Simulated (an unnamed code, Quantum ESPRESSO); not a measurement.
System: NaLaTe2 (invented, CuAu-ordered zincblende type), space group P-4m2.

```yaml
crystal:
  lattice:
    - [4.99093, 0.00000, 0.00000]
    - [0.00000, 4.99093, 0.00000]
    - [0.00000, 0.00000, 7.22845]
  atoms:
    - { symbol: Na, position: [0.00000, 0.00000, 0.00000] }
    - { symbol: La, position: [0.50000, 0.50000, 0.50000] }
    - { symbol: Te, position: [0.00000, 0.50000, 0.25433] }
    - { symbol: Te, position: [0.50000, 0.00000, 0.74567] }
```

Level of theory: DFT PBEsol, scalar-relativistic, plane waves, PAW; PAW set soft_1, in the unnamed code. Run with cutoff 420 eV, 6×6×4 k-mesh, fixed occupations, PAW set soft 1. Semilocal functionals usually give gaps that are too small, and light masses that are too light along with them. Spin–orbit coupling is left out, which can shift and split bands of the heavier elements. The structure was built on a prototype and is not known to exist; its stability against other structures was not tested.

Give the Born charge (rows field, columns displacement) at this level of theory.

Neutrality makes the Born charges add up to zero. The most electronegative element, Te, alone carries negative charge. Symmetry leaves 3 kinds of site among the 4 atoms, and equivalent atoms share their principal values. Mean Born charge (rows field, columns displacement): Na1 1.14, La2 2.88, Te3 -2.01 e.

Born charge (rows field, columns displacement) (e), principal values of the symmetric part by kind of site:

```
atom  atoms with these values    low  middle   high   mean
 Na1                        1   0.98    0.98   1.47   1.14
 La2                        1   1.93    3.36   3.36   2.88
 Te3                        2  -3.13   -1.70  -1.20  -2.01
```

In full for Na1:

```
0.98 0.00 0.00
0.00 0.98 0.00
0.00 0.00 1.47
```

Wall times in the study that this comes from, which may hold more runs than are used here (PBEsol, NaLaTe2, 4 atoms), on shared hosts:

| program | run | k-mesh | cutoff | dense mesh | hardware | runs | wall time |
| --- | --- | --- | --- | --- | --- | --- | --- |
| unnamed code | SCF | 4×4×4 | 420 eV | – | 4 threads of Arm Neoverse V2 | 1 | 5.8 s |
| unnamed code | relaxation of atoms | 6×6×4 | 420 eV | – | 4 threads of Arm Neoverse V2 | 1 | 14 s |
| unnamed code | SCF, dense-mesh levels and bands, from a saved state | 6×6×4 | 420 eV | 12×12×8 | 4 threads of Arm Neoverse V2 | 1 | 22 s |
| unnamed code | SCF and states at listed k-points, from a saved state | 6×6×4 | 420 eV | – | 4 threads of Arm Neoverse V2 | 3 | 7.7 to 27 s each |
| unnamed code | relaxation of atoms and states at listed k-points | 4×4×4 | 420 eV | – | 4 threads of Arm Neoverse V2 | 6 | 8.3 to 15 s each |
| unnamed code | DFPT phonons | 6×6×4 | 420 eV | – | 4 threads of Arm Neoverse V2 | 1 | 2.2 min |

Each time is that of one step. Some steps read the files of earlier runs, which need not all be listed here.

[Launcher and loader lines and one remark on files are left out of these logs.]

[Logs are printed without paths, hosts, clocks, repeated set-up lines and the standing remarks that a program may print on its own settings, such as how far it seeks lower states.]

[Hosts, paths, dates, database ids (printed as entryN), source tags and the programs' standing remarks are cut or masked in the printed files.]

[This study's Quantum ESPRESSO runs used version 7.5.]
